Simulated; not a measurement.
## MgHF (built on the sites of a database entry of BaHI): phonon inputs changed

Wanted: the effect of changed and faulty phonon settings on MgHF (built on the sites of a database entry of BaHI).

Calculated with an electronic-structure code; DFT PBEsol, scalar-relativistic, plane waves, PAW.

The structure was built from a prototype and need not be the compound's stable phase.

## 1. Starting point

The structure is tetragonal, space group P4/nmm (No. 129). Conventional cell: a = 3.247 Å, b = 3.247 Å, c = 5.038 Å, α = 90.00°, β = 90.00°, γ = 90.00°. Mg has 5 F at 1.98 to 2.43 Å and 4 H at 1.98 Å nearest. H has 4 Mg at 1.98 Å nearest. Nearest to F lie 5 Mg at 1.98 to 2.43 Å. Farther neighbours and most contacts between anions are not listed.

## 2. Linear response at the zone centre

The cell comes from relaxations at this level that are not shown. The zone centre comes first: it holds the modes that light can see, as far as symmetry allows. The response to a homogeneous field gives the Born charges and the dielectric tensor, and its change with displacement the Raman tensors.

Input file input.yaml:

```yaml
crystal:
  lattice:
    - [3.2471482844, 0.0, 0.0]
    - [0.0, 3.2471482844, 0.0]
    - [0.0, 0.0, 5.0382183931]
  atoms:
    - { symbol: Mg, position: [0.0, 0.5, 0.2243332709] }
    - { symbol: Mg, position: [0.5, 0.0, 0.7756667291] }
    - { symbol: H, position: [0.0, 0.0, 0.0] }
    - { symbol: H, position: [0.5, 0.5, 0.0] }
    - { symbol: F, position: [0.0, 0.5, 0.6168861077] }
    - { symbol: F, position: [0.5, 0.0, 0.3831138923] }
kpoints:
  mp_grid: { grid: [8, 8, 6] }
hamiltonian:
  xc: pbesol
scf:
  occupations: { method: fixed }
output:
  eigenvalues: true
phonons:
  method: dfpt
  dielectric: true
  rigid_motions: translations
  raman: true
```

Launch:

```sh
$ dft run input.yaml --threads 8 --pin off --max-ram 14336MiB --backend cpu --events-out ev --progress --plain --runs-dir out
```

Numbers of over 12 decimals in the logs are rounded to 6 here.

What it wrote:

```text
Engine: dft, x86_64-unknown-linux-gnu
Pseudopotentials: kind: paw
Pseudopotential: Mg, paw, valence charge 10, recommended cutoff 420 eV (normal), Mg.paw
Pseudopotential: H, paw, valence charge 1, recommended cutoff 420 eV (normal), H.paw
Pseudopotential: F, paw, valence charge 7, recommended cutoff 420 eV (normal), F.paw
Functional definition: PBEsol
  exchange = pbesol_x
  correlation = pbesol_c
Crystal: 6 atoms, lattice volume = 53.123 Å³
Basis set: ecut = 420 eV, 1057 PW (Γ), exchange–correlation on 48×48×72 points (8 copies of the dense FFT grid, shifted against one another)
Bands: 24, of which v1, the nominal top of the filled ones, is band 18 counted from 1 (17 counted from 0)
Symmetry: 16 space group operations
k-points: 130 of 384 (irreducible under 2 space group operations, time reversal used)
Non-local potential: Mg, projectors of the file, l = 0: 3, l = 1: 2, l = 2: 1
Non-local potential: H, projectors of the file, l = 0: 2, l = 1: 1
Non-local potential: F, projectors of the file, l = 0: 2, l = 1: 2, l = 2: 1
PAW form: soft (Blöchl's): semilocal exchange-correlation on the pseudo side does not see the compensation charge
PAW frozen core: Mg, regenerated for the run's functional, and the local potential with it (the file was generated under x = pbe(κ = 0.804, μ = 0.219515), c = pbe(β = 0.066725))
PAW frozen core: F, regenerated for the run's functional, and the local potential with it (the file was generated under x = pbe(κ = 0.804, μ = 0.219515), c = pbe(β = 0.066725))
PAW one-centre angular grid: Mg, 110 points (default); XC on 64 Gauss nodes
PAW one-centre angular grid: H, 110 points (default); XC on 64 Gauss nodes
PAW one-centre angular grid: F, 110 points (default); XC on 64 Gauss nodes
Initial density: superposition of atomic densities (neutral atoms: chi_scale 0, normalization atom), corrected by the library's trained network
Initial wavefunctions: pseudopotential atomic-orbital guess
Functional: x = pbesol(κ = 0.804, μ = 0.123457), c = pbesol(β = 0.046)
SCF iter   1: F=—  HF=-5460.705055 eV  |F-HF|=—  |Δ(HF+E_count)|=         —  Δρ=1.26e-2  dr2=4.56e-2  ethr=1.77e-3  ⟨swp⟩=4.9  Hψ=12475  notcnv=0  defer=509
preconditioner: auto → none  [insulator: Δε(μ)=0.999 eV  Ē_g=12.724 eV  n_scr=16 (ndim 8)  ℏωp=20.4 eV  f_vac=0.000  ε∞_Penn≈3.6]
SCF iter   2: F=—  HF=-5460.693428 eV  |F-HF|=—  |Δ(HF+E_count)|=   1.16e-2  Δρ=5.24e-3  dr2=9.14e-3  ethr=1.27e-4  ⟨swp⟩=2.0  Hψ=5726  notcnv=0  defer=515
SCF iter   3: F=—  HF=-5460.690558 eV  |F-HF|=—  |Δ(HF+E_count)|=   2.87e-3  Δρ=1.30e-3  dr2=3.96e-4  ethr=2.54e-5  ⟨swp⟩=2.0  Hψ=4461  notcnv=0  defer=519
SCF iter   4: F=—  HF=-5460.690502 eV  |F-HF|=—  |Δ(HF+E_count)|=   5.60e-5  Δρ=2.29e-4  dr2=9.04e-6  ethr=1.10e-6  ⟨swp⟩=2.0  Hψ=5253  notcnv=0  defer=519
SCF iter   5: F=—  HF=-5460.690508 eV  |F-HF|=—  |Δ(HF+E_count)|=   5.80e-6  Δρ=3.33e-5  dr2=3.48e-7  ethr=2.51e-8  ⟨swp⟩=3.0  Hψ=5040  notcnv=0  defer=210
SCF iter   6: F=—  HF=-5460.690509 eV  |F-HF|=—  |Δ(HF+E_count)|=   1.10e-6  Δρ=6.83e-6  dr2=9.44e-9  ethr=9.67e-10  ⟨swp⟩=2.0  Hψ=5248  notcnv=0  defer=208
SCF iter   7: F=—  HF=-5460.690509 eV  |F-HF|=—  |Δ(HF+E_count)|=   6.05e-9  Δρ=1.20e-6  dr2=2.94e-10  ethr=2.62e-11  ⟨swp⟩=2.0  Hψ=5251  notcnv=0  defer=208
SCF iter   8: F=-5460.690509 eV  HF=-5460.690509 eV  |F-HF|=3.64e-12  |Δ(HF+E_count)|=  1.01e-10  Δρ=1.00e-7  dr2=2.48e-12  ethr=1.00e-12  ⟨swp⟩=11.3  Hψ=18813  notcnv=0
SCF 1 converged in 8 iterations: F = -5460.690509 eV  dr2 = 2.48e-12
  greatest PAW one-centre occupation: 1.000 electrons in one spin orbital (limit 2), on the Mg atom at site 1 (counted from 0), in its partial waves of l = 0
DFPT response loops at Γ: preconditioner auto → Resta (q_TF=auto, 2.557 Å⁻¹)  ε∞=7.7 (no band partly filled); β = 1.00, the filter's whole step (`scf.mixing.beta` (0.50) is not read by the response loops at its default; to damp them type it under 1.00, their step now; it binds the ground state too); Broyden in place of MSR1
── the response to a field inside a basis, on 12×12×8 k-points: an SCF that follows is theirs, and a resumed run solves both again ──
Bands: 19, of which v1, the nominal top of the filled ones, is band 18 counted from 1 (17 counted from 0)
k-points: 84 of 1152
Initial density: handed on by an earlier stage of this run
Initial wavefunctions: pseudopotential atomic-orbital guess (no wavefunctions were taken with the density)
Eigensolver: Dense (84 Hₖ)
SCF iter   1: F=—  HF=-5460.688449 eV  |F-HF|=—  |Δ(HF+E_count)|=         —  Δρ=6.44e-4  dr2=3.89e-5  ethr=1.00e-1
preconditioner: auto → none  [insulator: Δε(μ)=1.274 eV  Ē_g=9.346 eV  n_scr=16 (ndim 8)  ℏωp=20.4 eV  f_vac=0.000  ε∞_Penn≈5.8]
SCF iter   2: F=—  HF=-5460.688447 eV  |F-HF|=—  |Δ(HF+E_count)|=   2.77e-6  Δρ=2.52e-4  dr2=1.37e-5  ethr=1.08e-7
SCF iter   3: F=—  HF=-5460.688447 eV  |F-HF|=—  |Δ(HF+E_count)|=   1.71e-7  Δρ=1.44e-4  dr2=2.15e-6  ethr=3.81e-8
SCF iter   4: F=—  HF=-5460.688447 eV  |F-HF|=—  |Δ(HF+E_count)|=   1.40e-7  Δρ=9.47e-6  dr2=1.53e-8  ethr=5.97e-9
SCF iter   5: F=—  HF=-5460.688447 eV  |F-HF|=—  |Δ(HF+E_count)|=   9.62e-9  Δρ=1.91e-6  dr2=6.75e-10  ethr=4.24e-11
SCF iter   6: F=-5460.688447 eV  HF=-5460.688447 eV  |F-HF|=2.73e-12  |Δ(HF+E_count)|=  4.92e-10  Δρ=1.26e-7  dr2=4.55e-12  ethr=1.88e-12
SCF 1 converged in 6 iterations: F = -5460.688447 eV  dr2 = 4.55e-12
DFPT response loops at Γ: preconditioner auto → Resta (q_TF=auto, 2.557 Å⁻¹)  ε∞=6.9 (no band partly filled); β = 1.00, the filter's whole step (`scf.mixing.beta` (0.50) is not read by the response loops at its default; to damp them type it under 1.00, their step now; it binds the ground state too); Broyden in place of MSR1
DFPT response loops at Γ: mixed as the last ones told, above
SCF converged after 8 iterations
Free energy (F): -5460.690509 eV
Harris-Foulkes:  -5460.690509 eV  (|F-HF|=3.64e-12)
Internal energy: -5460.690509 eV  (E = F + TS)
E sigma→0 (E₀):  -5460.690509 eV
Fermi energy:    7.287067 eV
--- Per-component energies (eV) ---
  E_band       = -733.399303
  E_kinetic    = 597.140710
  E_local      = -4052.029115  (includes V_loc(G=0)·N_el)
  E_nonlocal   = 341.663599
  E_hartree    = 1435.657564
  E_xc         = -235.256331
  E_vxc        = -304.231183  (∫ρ·V_xc dr)
  E_paw        = -951.139708  (= ΣΔE_a)
  E_vpaw       = -187.259967  (= ΣTr[D̂ρ^β])
  E_aug_tail   = 0.001572  (compensation charges beyond the density's cutoff)
  E_ewald      = -2596.931410
  E_core_change = 0.202610  (= ΣΔE_core)
  E_smearing   = -0.000000  (= −TS)
  E_closure    = -0.000000  (closes the sum)
  Σ components = -5460.690509   (vs F -5460.690509, Δ=0.00e0)
--- Band table (eV; the first three rows and the last of 130) ---
  k-point 0: bands = [... 14 lower, 1.8331, 2.5411, 2.5411, 7.1969, 11.0421, 11.6901, 15.0137, 15.0137, ... 2 higher]
  k-point 1: bands = [... 14 lower, 2.0443, 2.5348, 2.5348, 7.2189, 9.8814, 12.9569, 14.9703, 14.9703, ... 2 higher]
  k-point 2: bands = [... 14 lower, 2.5201, 2.5219, 2.5219, 7.2640, 8.7603, 14.4323, 14.8880, 14.8880, ... 2 higher]
  k-point 129: bands = [... 14 lower, 1.6439, 1.6439, 4.5439, 4.5439, 10.6511, 10.6511, 14.7646, 14.7646, ... 2 higher]
--- Phonons (Γ-DFPT): 6 representative perturbations + reference, on 130 of 384 k-points (Σ response iterations 22) ---
  k mesh reduced under 2 symmetry operations, with k and −k counted as one. Each operation leaves every solved perturbation unchanged. A smaller set is not considered because the run solves the response to a homogeneous field
  ASR residual: 2.147e-4 → 0.000e0 eV/Å²; symmetrization residual: 1.599e-6 eV/Å²
  ASR residual per site (eV/Å²): 5.46e-5 5.46e-5 1.56e-5 1.56e-5 2.15e-4 2.15e-4
  Γ frequencies (cm⁻¹): -136.22 -136.22 0.00 0.00 0.00 109.40 109.40 290.56 290.56 382.36 396.39 432.35 865.30 913.07 913.07 1225.16 1348.00 1348.00
  ε∞ (high-frequency dielectric tensor):
        3.252389     0.000000     0.000000
        0.000000     3.252389     0.000000
        0.000000     0.000000     2.869794
  softest optical mode at Γ: -136.22 cm⁻¹; the repairs (sum rule, projections) moved no ω² at Γ by more than (3.46 cm⁻¹)²
  Born effective charges Z* (e; rows j = field, columns β = displacement):
    site 0:
         2.08259    0.00000    0.00000
         0.00000    2.08259   -0.00000
        -0.00000    0.00000    2.05988
    site 1:
         2.08259    0.00000   -0.00000
         0.00000    2.08259    0.00000
        -0.00000   -0.00000    2.05988
    site 2:
        -0.88629   -0.00000   -0.00000
        -0.00000   -0.88629    0.00000
        -0.00000   -0.00000   -0.60635
    site 3:
        -0.88629   -0.00000    0.00000
        -0.00000   -0.88629   -0.00000
        -0.00000    0.00000   -0.60635
    site 4:
        -1.19630   -0.00000   -0.00000
        -0.00000   -1.19630    0.00000
         0.00000    0.00000   -1.45353
    site 5:
        -1.19630   -0.00000    0.00000
        -0.00000   -1.19630   -0.00000
         0.00000   -0.00000   -1.45353
  Z* charge neutrality: 2.022e-3 e pre-enforcement
  solved inside a basis spanned on kpoints, on 12×12×8 k-points: ε∞ is read to err by 7.2e-3, Z* by 1.1e-2 e (field_mesh: kpoints solves on kpoints); Z* is corrected for what the basis lacks
  Raman tensors (in the event stream and the table raman_tensors.tsv): an entry may err by 2.3e-1 Å², one of the second-order susceptibility by 1.6e-19 pm/V (basis, points and sum rule); their sum over the sites missed zero by 2.359e-16 Å² ahead of its enforcement
  optical modes at Γ without the LO–TO term, one row a degenerate level:
      ω (cm⁻¹)  modes    IR ((D/Å)²/amu)  static Raman (Å⁴/amu)  depolarisation
       -136.22      2            16.3588                 0.0000               —
        109.40      2             0.0000                 1.4356           0.750
        290.56      2             0.0000                 0.0076           0.750
        382.36      1            14.0683                 0.0000               —
        396.39      1             0.0000                 1.2522           0.005
        432.35      1             0.0000                 3.9960           0.096
        865.30      1             0.0000                39.6266           0.750
        913.07      2            78.9753                 0.0000               —
       1225.16      1            15.9480                 0.0000               —
       1348.00      2             0.0000                 0.6725           0.750
  optical modes at Γ + LO–TO along q̂ = [1.0000, 0.0000, 0.0000]:
      ω (cm⁻¹)  modes    IR ((D/Å)²/amu)  static Raman (Å⁴/amu)  depolarisation
       -136.22      1             8.1794                 0.0000               —
        109.40      2             0.0000                 1.4356           0.750
        209.48      1             3.0359                 0.0000               —
        290.56      2             0.0000                 0.0076           0.750
        382.36      1            14.0683                 0.0000               —
        396.39      1             0.0000                 1.2522           0.005
        432.35      1             0.0000                 3.9960           0.096
        865.30      1             0.0000                39.6266           0.750
        913.07      1            39.4876                 0.0000               —
       1166.06      1            44.6311                 0.0000               —
       1225.16      1            15.9480                 0.0000               —
       1348.00      2             0.0000                 0.6725           0.750
  optical modes at Γ + LO–TO along q̂ = [0.0000, 1.0000, 0.0000]:
      ω (cm⁻¹)  modes    IR ((D/Å)²/amu)  static Raman (Å⁴/amu)  depolarisation
       -136.22      1             8.1794                 0.0000               —
        109.40      2             0.0000                 1.4356           0.750
        209.48      1             3.0359                 0.0000               —
        290.56      2             0.0000                 0.0076           0.750
        382.36      1            14.0683                 0.0000               —
        396.39      1             0.0000                 1.2522           0.005
        432.35      1             0.0000                 3.9960           0.096
        865.30      1             0.0000                39.6266           0.750
        913.07      1            39.4876                 0.0000               —
       1166.06      1            44.6311                 0.0000               —
       1225.16      1            15.9480                 0.0000               —
       1348.00      2             0.0000                 0.6725           0.750
  optical modes at Γ + LO–TO along q̂ = [0.0000, 0.0000, 1.0000]:
      ω (cm⁻¹)  modes    IR ((D/Å)²/amu)  static Raman (Å⁴/amu)  depolarisation
       -136.22      2            16.3588                 0.0000               —
        109.40      2             0.0000                 1.4356           0.750
        290.56      2             0.0000                 0.0076           0.750
        396.39      1             0.0000                 1.2522           0.005
        432.35      1             0.0000                 3.9960           0.096
        558.50      1             9.7592                 0.0000               —
        865.30      1             0.0000                39.6266           0.750
        913.07      2            78.9753                 0.0000               —
       1324.85      1            20.2571                 0.0000               —
       1348.00      2             0.0000                 0.6725           0.750
```

The job ended after 33 s (8 threads of AMD EPYC 9R45, shared host; peak memory 1.7 GiB).

This step gave:

```yaml
gap_on_the_k_mesh: 1.013 eV
volume_per_atom: 8.854 Å³
sum_rule_residual_before_enforcement: 2.15e-4 eV/Å²
miss_of_the_charge_sum_rule: 0.002022 e
estimated_error_of_the_dielectric_tensor: 0.007232
estimated_error_of_the_born_charges: 0.01108 e
point_group: 4/mmm
highest_optical_mode_at_the_zone_centre_no_lo_to_term: 1348 cm⁻¹
lowest_optical_zone_centre_mode: -136.2 cm⁻¹
mean_high_frequency_dielectric_constant: 3.125
largest_born_charge_third_of_the_trace: 2.075 e
top_of_the_zone_centre_spectrum_with_the_field: 1348 cm⁻¹
```

Without the LO-TO term. Patterns of degenerate modes are one choice out of their space. The modes at Γ (shares of kinetic energy by element, %) (negative means imaginary):

| mode | frequency (cm⁻¹) | symmetry | Mg % | H % | F % |
| --- | --- | --- | --- | --- | --- |
| 1 | -136.2 | Eu | 43 | 0 | 57 |
| 2 | -136.2 | Eu | 43 | 0 | 57 |
| 3 | 0.0 | acoustic | 55 | 2 | 43 |
| 4 | 0.0 | acoustic | 55 | 2 | 43 |
| 5 | 0.0 | acoustic | 55 | 2 | 43 |
| 6 | 109.4 | Eg | 93 | 0 | 6 |
| 7 | 109.4 | Eg | 93 | 0 | 6 |
| 8 | 290.6 | Eg | 7 | 0 | 93 |
| 9 | 290.6 | Eg | 7 | 0 | 93 |
| 10 | 382.4 | A2u | 44 | 0 | 55 |
| 11 | 396.4 | A1g | 12 | 0 | 88 |
| 12 | 432.4 | A1g | 88 | 0 | 12 |
| 13 | 865.3 | B1g | 0 | 100 | 0 |
| 14 | 913.1 | Eu | 3 | 97 | 0 |
| 15 | 913.1 | Eu | 3 | 97 | 0 |
| 16 | 1225.2 | A2u | 1 | 98 | 2 |
| 17 | 1348.0 | Eg | 0 | 100 | 0 |
| 18 | 1348.0 | Eg | 0 | 100 | 0 |

Displacements in mode 2 (-136.2 cm⁻¹), the largest set to 1:
```
Mg1 -0.76 -0.14  0.00
Mg2 -0.76 -0.14  0.00
H3  -0.40 -0.07  0.00
H4  -0.40 -0.07  0.00
F5   1.00  0.18  0.00
F6   1.00  0.18  0.00
```

Displacements in mode 18 (1348.0 cm⁻¹), the largest set to 1:
```
Mg1  0.01  0.00  0.00
Mg2 -0.01  0.00  0.00
H3   1.00  0.00  0.00
H4  -1.00  0.00  0.00
F5   0.01  0.00  0.00
F6  -0.01  0.00  0.00
```

Before it was imposed, the acoustic sum rule was missed by 2.1e-4 eV/Å² and the charge sum rule by 0.0020 e. Small misses are needed for a sound result but don't prove that mesh and cutoff are converged. The lowest optical mode is imaginary, 136.2i cm⁻¹, so the energy falls along it.

(Continued in part 2 of 3.)

[Logs are printed without paths, hosts, clocks, repeated set-up lines and the standing remarks that a program may print on its own settings, such as how far it seeks lower states.]

[Hosts, paths, dates, database ids (printed as entryN), source tags and the programs' standing remarks are cut or masked in the printed files.]
